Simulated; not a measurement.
## Mo2NO2 monolayer: relaxing the cell for a phonon run

The cell holds 5 atoms: 1 N, 2 Mo and 2 O. Cell: a = 3.128 Å, b = 3.128 Å, c = 32.600 Å, α = 90.0°, β = 90.0°, γ = 120.0°. Vacuum lies along c.

```
N Mo O
1.0
     3.12760    0.00000    0.00000
    -1.56380    2.70858    0.00000
     0.00000    0.00000   32.60000
N Mo O
1 2 2
Direct
  0.00000 0.00000 0.30675
  0.33333 0.66667 0.33852
  0.66667 0.33333 0.27497
  0.66667 0.33333 0.37003
  0.33333 0.66667 0.24347
```

- method: DFT PBEsol, scalar-relativistic, plane waves, PAW; PAW set soft_1
- program: unnamed code
- settings of one run: cutoff 420 eV, 18×18×1 k-mesh, Methfessel-Paxton occupations, smearing width 0.2 eV, PAW set soft 1
- cost: 4 runs, 41 s in all on 8 threads of Arm Neoverse V2, shared host (the runs of this entry)
- notes: This run has no spin polarisation although its electron count is odd. Values taken over the cell’s volume include its vacuum. The program’s warnings: xc potential rough in thin density. The PAW files were made for PBE and serve the other functionals too. The starting cell was built on a prototype and not taken from a measurement.
- space group after relaxation (within 0.01 Å): P-3m1
- lattice constant a: 3.128 Å
- lattice constant b: 3.128 Å
- area per atom: 1.69 Å²

The largest force component left is 0.28 meV/Å, within the tolerances set. The relaxation keeps the symmetry of its start, so it says nothing on stability against lower symmetry.

[Logs are printed without paths, hosts, clocks, repeated set-up lines and the standing remarks that a program may print on its own settings, such as how far it seeks lower states.]

[Hosts, paths, dates, database ids (printed as entryN), source tags and the programs' standing remarks are cut or masked in the printed files.]
